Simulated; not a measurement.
# NaNF6 (built on the sites of a database entry of NaSbF6): relaxing the cell for a phonon run, part 2 of 2

Wanted: the relaxed cell of NaNF6 (built on the sites of a database entry of NaSbF6).

DFT PBEsol, scalar-relativistic, plane waves, PAW.

So far. Step 2 (Probe on a coarse mesh): The coarse mesh shows a gap of 0.74 eV and a pressure of -3.9 GPa.

The structure was built from a prototype and need not be the compound's stable phase.

### Step 4. Relaxation (continued)

Electrostatic potential energy in the ac plane of the conventional cell at fractional y = 0.000, with atoms of Na and N and F within 0.2 Å of it. With pseudopotentials it is smooth inside the atoms' cores, unlike the true potential.

Ten even steps from '_' (-60 eV) to '@' (7 eV), each cell a mean:
```
__--##--::--##@@%%**..__--%%@@%%++::::++++__
==##%%##**##@@@@@@%%**++##%%@@@@%%**##%%%%++
++##@@@@@@@@@@@@@@@@%%%%%%@@@@@@@@@@@@@@%%++
::==@@@@@@@@@@@@@@@@@@@@@@@@@@@@@@@@@@@@##::
::==@@@@@@@@@@@@@@@@##**%%@@@@@@@@@@@@@@**::
==**@@@@@@@@@@@@@@##--::++@@@@@@@@@@@@@@%%++
%%@@@@@@@@@@@@@@@@**::::==%%@@@@@@@@@@@@@@%%
@@@@@@@@@@@@@@@@@@##--::++@@@@@@@@@@@@@@@@@@
##%%@@@@@@@@@@@@@@%%##**%%@@@@%%@@@@@@@@%%%%
::++%%@@@@**====####--::++%%++==++%%@@%%##--
__::##@@%%==::::++==____::**::::::**@@%%++__
__--%%@@%%++::::++++____--##--::--##@@%%**..
++##%%@@@@%%**##%%%%++==##%%##**##@@@@@@%%**
%%%%@@@@@@@@@@@@@@%%++++##@@@@@@@@@@@@@@@@%%
@@@@@@@@@@@@@@@@@@##::::==@@@@@@@@@@@@@@@@@@
**%%@@@@@@@@@@@@@@**::::==@@@@@@@@@@@@@@@@##
::++@@@@@@@@@@@@@@%%++==**@@@@@@@@@@@@@@##--
::==%%@@@@@@@@@@@@@@%%%%@@@@@@@@@@@@@@@@**::
::++@@@@@@@@@@@@@@@@@@@@@@@@@@@@@@@@@@@@##--
**%%@@@@%%@@@@@@@@%%%%##%%@@@@@@@@@@@@@@%%##
::++%%++==++%%@@%%##--::++%%@@@@**====####--
__::**::::::**@@%%++____::##@@%%==::::++==__
```
Columns run along a (7.8 Å; values clipped at the 3rd and 97th percentile), rows up along c (7.8 Å), edges of the conventional cell, whose origin can differ from the input's. Atoms in or near the plane, at fractional coordinates: Na at (0.50, 0.00), Na at (0.00, 0.50), N at (0.00, 0.00), N at (0.50, 0.50), F at (0.20, 0.00), F at (0.70, 0.50), F at (0.80, 0.00), F at (0.30, 0.50), F at (0.00, 0.20), F at (0.50, 0.70), F at (0.50, 0.30), F at (0.00, 0.80).

ELF in the ac plane of the conventional cell at fractional y = 0.000, with atoms of Na and N and F within 0.2 Å of it. It is the smooth field of the valence electrons, not physical close to the nuclei.

Ten even steps from '_' (0.00) to '@' (0.82), each cell a mean:
```
++##**%%%%@@%%::..****++##--__++@@%%%%####**
%%++::**@@@@##::__--****==..__==%%@@%%==--##
##++::::++**--______....______::++**--..==##
##@@**..__..______::::::::..____....__--%%%%
##@@%%--________--##%%####++::______..**@@%%
%%@@##--______..**@@@@%%@@%%--______..++%%@@
++++--__________++@@%%##@@%%::________::==++
__________----..::**%%##%%==__::--::________
--::____--##%%**::::**##==..==%%%%++..__..--
****::__++@@@@@@++++####**==%%@@@@##::__==##
--**--__++%%######%%++--########%%##::..**++
++##--__++@@%%%%####**++##**%%%%@@%%::..****
**==..__==%%@@%%==--##%%++::**@@@@##::__--**
..______::++**--..==####++::::++**--______..
::::..____....__--%%%%##@@**..__..______::::
####++::______..**@@%%##@@%%--________--##%%
%%@@%%--______..++%%@@%%@@##--______..**@@@@
##@@%%::________::==++++++--__________++@@%%
##%%==__::--::__________________----..::**%%
##==..==%%%%++..__..----::____--##%%**::::**
##**==%%@@@@##::__==##****::__++@@@@@@++++##
--########%%##::..**++--**--__++%%######%%++
```
Columns run along a (7.8 Å), rows up along c (7.8 Å), edges of the conventional cell, whose origin can differ from the input's. Atoms in or near the plane, at fractional coordinates: Na at (0.50, 0.00), Na at (0.00, 0.50), N at (0.00, 0.00), N at (0.50, 0.50), F at (0.20, 0.00), F at (0.70, 0.50), F at (0.80, 0.00), F at (0.30, 0.50), F at (0.00, 0.20), F at (0.50, 0.70), F at (0.50, 0.30), F at (0.00, 0.80).

In this step the volume went from 14.40 to 14.70 Å³/atom.

### Step 5. Tight relaxation

Phonons need a cell at rest on their own settings, so the relaxation is repeated with tight tolerances on forces and stress on the k mesh and occupations of the first response run.

input.yaml

```yaml
crystal:
  lattice:
    - [0.0, 3.8883187031, 3.8883187031]
    - [3.8883187031, 0.0, 3.8883187031]
    - [3.8883187031, 3.8883187031, 0.0]
  atoms:
    - { symbol: Na, position: [0.5, 0.5, 0.5] }
    - { symbol: "N", position: [0.0, 0.0, 0.0] }
    - { symbol: F, position: [0.8001369953, 0.1998630047, 0.1998630047] }
    - { symbol: F, position: [0.1998630047, 0.8001369953, 0.1998630047] }
    - { symbol: F, position: [0.1998630047, 0.8001369953, 0.8001369953] }
    - { symbol: F, position: [0.8001369953, 0.1998630047, 0.8001369953] }
    - { symbol: F, position: [0.1998630047, 0.1998630047, 0.8001369953] }
    - { symbol: F, position: [0.8001369953, 0.8001369953, 0.1998630047] }
kpoints:
  mp_grid: { grid: [6, 6, 6] }
hamiltonian:
  xc: pbesol
scf:
  occupations: { method: fixed }
output:
  forces: true
  stress: true
  eigenvalues: true
relax:
  adjacent_minimum: "off"
  f_tol: 0.001
  max_steps: 60
  cell: { stress_tol: 0.01 }
```

Command:

```
dft run input.yaml --threads 8 --pin off --max-ram 14336MiB --backend cpu --events-out ev --progress --plain --runs-dir out
```

Numbers of over 12 decimals in the logs are rounded to 6 here.

The program printed:

```text
[...]
Crystal: 8 atoms, lattice volume = 117.575 Å³
Basis set: ecut = 420 eV, 2277 PW (Γ), exchange–correlation on 80×80×80 points (8 copies of the dense FFT grid, shifted against one another)
Bands: 36, of which v1, the nominal top of the filled ones, is band 28 counted from 1 (27 counted from 0)
Symmetry: 48 space group operations
[...]
k-points: 16 of 216
[...]
atoms:
    - { symbol: Na, position: [0.5, 0.5, 0.5] }
    - { symbol: N, position: [0.0, 0.0, 0.0] }
    - { symbol: F, position: [0.800137, 0.1998630047, 0.199863] }
    - { symbol: F, position: [0.1998630047, 0.800137, 0.199863] }
    - { symbol: F, position: [0.199863, 0.8001369953, 0.800137] }
    - { symbol: F, position: [0.8001369953, 0.199863, 0.800137] }
    - { symbol: F, position: [0.1998630047, 0.1998630047, 0.800137] }
    - { symbol: F, position: [0.8001369953, 0.8001369953, 0.199863] }
[key lines of the parts left out:]
SCF converged after 7 iterations
Free energy (F): -6645.595447 eV
Fermi energy:    -1.940786 eV
P = ⅓ Tr σ = 0.0065 GPa (0.065 kbar)
```

The job ended after 1.4 s (8 threads of Arm Neoverse V2, shared host; peak memory 0.51 GiB; 9.4 s of CPU time).

Little changed from the start: no atom moved by 0.005 Å and no cell edge by 0.1 %.

The largest force component left is 0.34 meV/Å and the pressure is 0.006 GPa, within the tolerances set. The cell now holds 14.70 Å³/atom.

### Step 6. Outcome

| Item | Value |
| --- | --- |
| space group after relaxation (within 0.01 Å) | Fm-3m |
| lattice constant a | 7.777 Å |
| lattice constant b | 7.777 Å |
| lattice constant c | 7.777 Å |
| volume per atom | 14.7 Å³ |
| gap on the k-mesh | 1.88 eV |

What this shows: The largest force component left is 0.34 meV/Å and the pressure is 0.006 GPa, within the tolerances set. The cell now holds 14.70 Å³/atom. The relaxation keeps the symmetry of its start, so it says nothing on stability against lower symmetry. The starting cell was built on a prototype and not taken from a measurement, so the phase need not exist.

[Logs are printed without paths, hosts, clocks, repeated set-up lines and the standing remarks that a program may print on its own settings, such as how far it seeks lower states.]

[Hosts, paths, dates, database ids (printed as entryN), source tags and the programs' standing remarks are cut or masked in the printed files.]
